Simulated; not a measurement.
# Band extrema and thermoelectric coefficients of GaAs, part 2 of 3

Aim: where do the bands of GaAs have their extrema, how heavy are electrons and holes, and what Seebeck coefficient follows?

DFT r2SCAN, scalar-relativistic, plane waves, PAW; PAW set soft_1.

So far, gap on the ground-state mesh (eV): step 2 (a first look on a coarse mesh) 1.02; step 3 (relaxing cell and atoms, k-mesh 8×8×8, smearing width 0.02 eV) 0.970. The relaxed cell has a = 5.665 Å (conventional setting).

## Step 5: Bands over the whole zone

A mesh of 18×18×18 points at fixed density shows where the extrema lie and feeds the interpolation.

The input, input.yaml:

```yaml
crystal:
  lattice:
    - [0.0, 2.8326377942, 2.8326377942]
    - [2.8326377942, 0.0, 2.8326377942]
    - [2.8326377942, 2.8326377942, 0.0]
  atoms:
    - { symbol: Ga, position: [0.0, 0.0, 0.0] }
    - { symbol: As, position: [0.25, 0.25, 0.25] }
kpoints:
  mp_grid: { grid: [8, 8, 8] }
  band_path:
    path:
      - [[0.0, 0.0, 0.0], [-0.5, -0.5, 0.0], [-0.375, -0.375, 0.25]]
      - [[-0.375, 0.0, 0.375], [0.0, 0.0, 0.0], [0.0, 0.0, 0.5], [-0.5, -0.25, 0.25], [-0.5, -0.5, 0.0]]
    npoints: 8
hamiltonian:
  xc: r2scan
  pseudopotentials: { kind: paw, paw: { folder: soft_1 } }
scf:
  occupations: { method: gaussian, width: 0.01 }
  n_extra_bands: 8
output:
  eigenvalues: true
  boltztrap: { nscf_kmesh: [18, 18, 18] }
checkpoint:
  read: start.run
  write: ck
  compress: false
  write_wavefunctions: false
  write_every: 100000
```

Launch:

```sh
$ dft run input.yaml --threads 4 --pin off --max-ram 9216MiB --backend cpu --events-out ev --progress --plain --runs-dir out
```

Numbers of over 12 decimals in the logs are rounded to 6 here.

What it wrote:

```text
[...]
Crystal: 2 atoms, lattice volume = 45.457 Å³
Basis set: ecut = 500 eV, 1139 PW (Γ), exchange–correlation on 120×120×120 points (64 copies of the dense FFT grid, shifted against one another)
Bands: 22, of which v1, the nominal top of the filled ones, is band 14 counted from 1 (13 counted from 0)
Symmetry: 24 space group operations
[...]
k-points: 29 of 512 (time reversal used)
[...]
Stability of the state it starts from, as read at its close in the unpolarized treatment: not read negative (Ritz values of 1 − χ₀K, real part plus size of imaginary part, from 1.0 to 1.7, by its mixing steps under the symmetry group of the SCF that read it)
[...]
SCF iter   1: F=—  HF=-8655.770116 eV  |F-HF|=—  |Δ(HF+E_count)|=         —  Δρ=2.68e-7  dr2=3.19e-11  dr2_τ=1.72e-12  ethr=1.02e-7  ⟨swp⟩=3.0  Hψ=4840  notcnv=0
eigensolver tolerance schedule: the retry pair's looser diagonalisation over-reported the residual by 892103.73 of it (diagonalisation noise at an unbounded share of the residual, at the tolerance the schedule requests for it); recorded, not acted on — ethr = c·dr2/N_el stays at c = 1.0e-1
[...]
SCF iter   2: F=-8655.770116 eV  HF=-8655.770116 eV  |F-HF|=3.46e-11  |Δ(HF+E_count)|=   2.00e-8  Δρ=2.16e-7  dr2=3.38e-11  dr2_τ=2.00e-12  ethr=1.00e-12  ⟨swp⟩=4.9  Hψ=2231  notcnv=0
SCF 1 converged in 2 iterations: F = -8655.770116 eV  dr2 = 3.38e-11
[...]
NSCF: frozen V_eff on 50 k-points
[...]
SCF converged after 2 iterations
Free energy (F): -8655.770116 eV
[...]
Internal energy: -8655.770116 eV  (E = F + TS)
E sigma→0 (E₀):  -8655.770116 eV
Fermi energy:    8.079517 eV
[...]
--- Band table (eV; the first three rows and the last of 29) ---
  k-point 0: bands = [... 10 lower, -5.5645, 7.5945, 7.5945, 7.5945, 8.5644, 11.6459, 11.6459, 11.6459, ... 4 higher]
  k-point 1: bands = [... 10 lower, -5.3735, 5.6878, 7.3546, 7.3546, 9.5535, 12.0043, 12.0043, 12.1603, ... 4 higher]
  k-point 2: bands = [... 10 lower, -4.8423, 3.4219, 6.9004, 6.9004, 9.4112, 12.5443, 12.5443, 14.0294, ... 4 higher]
  k-point 28: bands = [... 10 lower, -2.9085, 0.8395, 3.9840, 4.1918, 12.6010, 12.6619, 13.4952, 14.0880, ... 4 higher]
```

Elapsed: 12 s, on 4 threads of Intel Xeon at 2.50GHz (Skylake/Cascade Lake), shared host; peak memory 0.5 GiB.

Electronic bands along the path, in eV, zero at the Fermi level of the run; v1 is the highest filled band, c1 the lowest empty one:

```
    point     v3     v2     v1    c1    c2     c3     c4
        Γ  -0.48  -0.48  -0.48  0.48  3.57   3.57   3.57
  halfway  -4.59  -2.21  -2.21  1.80  3.17   6.57   6.57
        X  -7.44  -3.24  -3.24  1.29  1.48  10.35  10.35
  halfway  -7.38  -3.76  -3.13  1.48  2.41   9.34   9.54
        U  -7.24  -4.42  -2.81  1.80  4.54   8.04   8.10
jump to K  -7.24  -4.42  -2.81  1.80  4.54   8.04   8.10
  halfway  -5.09  -2.96  -1.18  2.57  4.68   4.69   5.59
        Γ  -0.48  -0.48  -0.48  0.48  3.57   3.57   3.57
  halfway  -4.66  -1.18  -1.18  1.33  4.46   4.46   5.95
        L  -7.26  -1.66  -1.66  0.87  4.51   4.51   7.81
  halfway  -7.09  -3.76  -2.47  2.90  4.06   6.30   7.72
        W  -7.24  -4.10  -3.89  4.52  4.58   5.42   6.01
  halfway  -7.34  -3.70  -3.60  2.40  2.60   8.22   8.42
        X  -7.44  -3.24  -3.24  1.29  1.48  10.35  10.35
```

The electronic bands as a text plot (rows in eV, shown from -7.4 to 3.6 only):

```
    3.3 |++  +++                      ++               +    +
    2.9 |  ++   ++      +                             +
    2.4 |  +++         +    +++++++                  +       +
    2.0 |     ++  +       ++       ++               +         ++
    1.5 |       ++++++++++               ++++                  ++
    1.0 | +        ++                +  +    +++++++
    0.6 |+                            ++
    0.1 |
   -0.3 |*                           ****
   -0.8 | *                      *****   ***
   -1.2 | ***                   *  ***  *   ***
   -1.7 |    *                **               ******
   -2.2 |     **            **   **      **       ** *
   -2.6 |  **   **        **       **               * *
   -3.1 |         ********      *                    * **       *
   -3.5 |    *        **      **           *          *  *   ***
   -4.0 |               *        **                    *  ***
   -4.5 |     **         *****              *           **
   -4.9 |                       *
   -5.4 |       **
   -5.8 |                     **             **
   -6.3 |         *                            *
   -6.7 |                   **
   -7.2 |          *********                    *****************
         Γ           X  U|K            Γ         L        W     X
```

On this path the gap is direct, 0.97 eV, with the valence top at Γ and the conduction bottom at Γ.

## Step 6: Locating the extrema

An extremum need not lie on a mesh point. Small steps around each candidate give slope and curvature, and a Newton step moves towards the true extremum.

input.yaml, the sections that differ from step 5:

```yaml
kpoints:
  mp_grid: { grid: [8, 8, 8] }
output:
  eigenvalues: true
  eigenstates:
    kpoints:
      - [0.0, 0.444444444, 0.444444444]
      - [0.0, 0.468500706, 0.468500706]
      - [0.024056261, 0.444444444, 0.468500706]
      - [0.024056261, 0.468500706, 0.444444444]
      - [0.017010345, 0.46145479, 0.478465135]
      - [-0.017010345, 0.46145479, 0.444444444]
      - [0.017010345, 0.478465135, 0.46145479]
      - [-0.017010345, 0.444444444, 0.46145479]
      - [0.034020691, 0.46145479, 0.46145479]
      - [0.0, 0.427434099, 0.46145479]
      - [0.0, 0.420388183, 0.420388183]
      - [-0.024056261, 0.444444444, 0.420388183]
      - [-0.024056261, 0.420388183, 0.444444444]
      - [-0.017010345, 0.427434099, 0.410423754]
      - [0.017010345, 0.427434099, 0.444444444]
      - [-0.017010345, 0.410423754, 0.427434099]
      - [0.017010345, 0.444444444, 0.427434099]
      - [-0.034020691, 0.427434099, 0.427434099]
      - [0.0, 0.46145479, 0.427434099]
# crystal, hamiltonian, scf, checkpoint: as in step 5
```

What it wrote:

```text
[...]
Crystal: 2 atoms, lattice volume = 45.457 Å³
Basis set: ecut = 500 eV, 1139 PW (Γ), exchange–correlation on 120×120×120 points (64 copies of the dense FFT grid, shifted against one another)
Bands: 22, of which v1, the nominal top of the filled ones, is band 14 counted from 1 (13 counted from 0)
Symmetry: 24 space group operations
[...]
k-points: 29 of 512 (time reversal used)
[...]
SCF iter   2: F=-8655.770116 eV  HF=-8655.770116 eV  |F-HF|=3.46e-11  |Δ(HF+E_count)|=   2.00e-8  Δρ=2.16e-7  dr2=3.38e-11  dr2_τ=2.00e-12  ethr=1.00e-12  ⟨swp⟩=4.9  Hψ=2231  notcnv=0
SCF 1 converged in 2 iterations: F = -8655.770116 eV  dr2 = 3.38e-11
[...]
SCF converged after 2 iterations
Free energy (F): -8655.770116 eV
[...]
Internal energy: -8655.770116 eV  (E = F + TS)
E sigma→0 (E₀):  -8655.770116 eV
Fermi energy:    8.079517 eV
[...]
--- Band table (eV; the first three rows and the last of 29) ---
  k-point 0: bands = [... 10 lower, -5.5645, 7.5945, 7.5945, 7.5945, 8.5644, 11.6459, 11.6459, 11.6459, ... 4 higher]
  k-point 1: bands = [... 10 lower, -5.3735, 5.6878, 7.3546, 7.3546, 9.5535, 12.0043, 12.0043, 12.1603, ... 4 higher]
  k-point 2: bands = [... 10 lower, -4.8423, 3.4219, 6.9004, 6.9004, 9.4112, 12.5443, 12.5443, 14.0294, ... 4 higher]
  k-point 28: bands = [... 10 lower, -2.9085, 0.8395, 3.9840, 4.1918, 12.6010, 12.6619, 13.4952, 14.0880, ... 4 higher]
```

Elapsed: 3.8 s, on 4 threads; peak memory 0.47 GiB; 12 s of CPU time.

## Step 7: Search between mesh points

input.yaml, the sections that differ from step 6:

```yaml
output:
  eigenvalues: true
  eigenstates:
    kpoints:
      - [0.0, 0.425225058, 0.425225058]
      - [0.0, 0.433243812, 0.433243812]
      - [0.008018754, 0.425225058, 0.433243812]
      - [0.008018754, 0.433243812, 0.425225058]
      - [0.005670115, 0.430895173, 0.436565289]
      - [-0.005670115, 0.430895173, 0.425225058]
      - [0.005670115, 0.436565289, 0.430895173]
      - [-0.005670115, 0.425225058, 0.430895173]
      - [0.01134023, 0.430895173, 0.430895173]
      - [0.0, 0.419554943, 0.430895173]
      - [0.0, 0.417206305, 0.417206305]
      - [-0.008018754, 0.425225058, 0.417206305]
      - [-0.008018754, 0.417206305, 0.425225058]
      - [-0.005670115, 0.419554943, 0.413884828]
      - [0.005670115, 0.419554943, 0.425225058]
      - [-0.005670115, 0.413884828, 0.419554943]
      - [0.005670115, 0.425225058, 0.419554943]
      - [-0.01134023, 0.419554943, 0.419554943]
      - [0.0, 0.430895173, 0.419554943]
# crystal, kpoints, hamiltonian, scf, checkpoint: as in step 6
```

What it wrote:

```text
[...]
Crystal: 2 atoms, lattice volume = 45.457 Å³
Basis set: ecut = 500 eV, 1139 PW (Γ), exchange–correlation on 120×120×120 points (64 copies of the dense FFT grid, shifted against one another)
Bands: 22, of which v1, the nominal top of the filled ones, is band 14 counted from 1 (13 counted from 0)
Symmetry: 24 space group operations
[...]
k-points: 29 of 512 (time reversal used)
[...]
--- Band table (eV; the first three rows and the last of 29) ---
  k-point 0: bands = [... 10 lower, -5.5645, 7.5945, 7.5945, 7.5945, 8.5644, 11.6459, 11.6459, 11.6459, ... 4 higher]
  k-point 1: bands = [... 10 lower, -5.3735, 5.6878, 7.3546, 7.3546, 9.5535, 12.0043, 12.0043, 12.1603, ... 4 higher]
  k-point 2: bands = [... 10 lower, -4.8423, 3.4219, 6.9004, 6.9004, 9.4112, 12.5443, 12.5443, 14.0294, ... 4 higher]
  k-point 28: bands = [... 10 lower, -2.9085, 0.8395, 3.9840, 4.1918, 12.6010, 12.6619, 13.4952, 14.0880, ... 4 higher]
[key lines of the parts left out:]
SCF converged after 2 iterations
Free energy (F): -8655.770116 eV
Fermi energy:    8.079517 eV
```

Run time: 4 s. Hardware: 4 threads; peak memory 0.48 GiB; 13 s of CPU time.

## Step 8: Curvature at the band edges

The curvature is taken from levels at small steps around each extremum, in 13 directions and at two step lengths.

input.yaml, the sections that differ from step 7:

```yaml
output:
  eigenvalues: true
  eigenstates:
    kpoints:
      - [0.0, 0.0, 0.0]
      - [0.0, 0.003606626, 0.003606626]
      - [0.003606626, 0.0, 0.003606626]
      - [0.003606626, 0.003606626, 0.0]
      - [0.00255027, 0.00255027, 0.00510054]
      - [-0.00255027, 0.00255027, 0.0]
      - [0.00255027, 0.00510054, 0.00255027]
      - [-0.00255027, 0.0, 0.00255027]
      [... 204 more points cut here ...]
# crystal, kpoints, hamiltonian, scf, checkpoint: as in step 7
```

What it wrote:

```text
[...]
Crystal: 2 atoms, lattice volume = 45.457 Å³
Basis set: ecut = 500 eV, 1139 PW (Γ), exchange–correlation on 120×120×120 points (64 copies of the dense FFT grid, shifted against one another)
Bands: 22, of which v1, the nominal top of the filled ones, is band 14 counted from 1 (13 counted from 0)
Symmetry: 24 space group operations
[...]
k-points: 29 of 512 (time reversal used)
[...]
SCF iter   2: F=-8655.770116 eV  HF=-8655.770116 eV  |F-HF|=3.46e-11  |Δ(HF+E_count)|=   2.00e-8  Δρ=2.16e-7  dr2=3.38e-11  dr2_τ=2.00e-12  ethr=1.00e-12  ⟨swp⟩=4.9  Hψ=2231  notcnv=0
SCF 1 converged in 2 iterations: F = -8655.770116 eV  dr2 = 3.38e-11
[...]
SCF converged after 2 iterations
Free energy (F): -8655.770116 eV
[...]
Internal energy: -8655.770116 eV  (E = F + TS)
E sigma→0 (E₀):  -8655.770116 eV
Fermi energy:    8.079517 eV
[...]
--- Band table (eV; the first three rows and the last of 29) ---
  k-point 0: bands = [... 10 lower, -5.5645, 7.5945, 7.5945, 7.5945, 8.5644, 11.6459, 11.6459, 11.6459, ... 4 higher]
  k-point 1: bands = [... 10 lower, -5.3735, 5.6878, 7.3546, 7.3546, 9.5535, 12.0043, 12.0043, 12.1603, ... 4 higher]
  k-point 2: bands = [... 10 lower, -4.8423, 3.4219, 6.9004, 6.9004, 9.4112, 12.5443, 12.5443, 14.0294, ... 4 higher]
  k-point 28: bands = [... 10 lower, -2.9085, 0.8395, 3.9840, 4.1918, 12.6010, 12.6619, 13.4952, 14.0880, ... 4 higher]
```

The job ended after 11 s (4 threads; peak memory 0.5 GiB).

This step gave:

```
gap                             : 0.9699 eV
least direct gap at the extrema : 0.9699 eV
```

Principal masses from central differences at 0.008 and 0.03 1/Å; none where several bands meet, where no mass tensor could be fitted or where the gap at the point is too small for a parabola. Band extrema:

```
      band     point  k1      k2      k3  valleys in the zone  degeneracy  E - E_VBM (eV)  direct gap there (eV)  m1 (m_e)  m2 (m_e)  m3 (m_e)  DOS mass of one valley (m_e)  conductivity mass (m_e)  non-parabolicity (1/eV)
conduction         Γ   0       0       0                    1           1          0.9699                 0.9699    0.0512    0.0512    0.0512                        0.0512                   0.0512                      1.1
conduction         L   0       0    -0.5                    4           1           1.359                  2.534     0.109     0.109      1.72                         0.274                    0.159                     0.31
conduction  Γ-X 0.85   0  0.4245  0.4245                    6           1           1.717                  4.371     0.215     0.215      1.01                          0.36                    0.291                        -
   valence         Γ   0       0       0                    1           3               0                 0.9699         -         -         -                             -                        -                        -
```

Cartesian directions of the cell. Directional masses, by row:

```
      band     point  branch from the edge  offset from the edge (eV)  m along 100 (m_e)  m along 010 (m_e)  m along 001 (m_e)  m along 110 (m_e)  m along 101 (m_e)  m along 011 (m_e)  m along 111 (m_e)
conduction         Γ                     1                          0             0.0511             0.0511             0.0511             0.0512             0.0512             0.0512             0.0512
conduction         L                     1                          0              0.159              0.159              0.159              0.291              0.109              0.109              0.122
conduction  Γ-X 0.85                     1                          0               1.02              0.215              0.215              0.354              0.354              0.215              0.291
   valence         Γ                     1                          0              0.341              0.341              0.341               2.34               2.34               2.34              0.794
   valence         Γ                     2                          0              0.341              0.341              0.341              0.341              0.341              0.341              0.794
   valence         Γ                     3                          0             0.0507             0.0507             0.0507              0.045              0.045              0.045             0.0434
```

Band alignment, in eV, zero at the valence-band maximum:

```
                     energy (eV)
       conduction Γ         0.97
       conduction L         1.36
conduction Γ-X 0.85         1.72
          valence Γ         0.00
          valence Γ         0.00
          valence Γ         0.00
```

The refined gap is 0.970 eV, within a few meV of the value on the ground-state mesh. The valence top is threefold here, which spin–orbit coupling would split.

(Part 2 of 3 ends here.)

[Launcher and loader lines and one remark on files are left out of these logs.]

[Logs are printed without paths, hosts, clocks, repeated set-up lines and the standing remarks that a program may print on its own settings, such as how far it seeks lower states.]

[Hosts, paths, dates, database ids (printed as entryN), source tags and the programs' standing remarks are cut or masked in the printed files.]
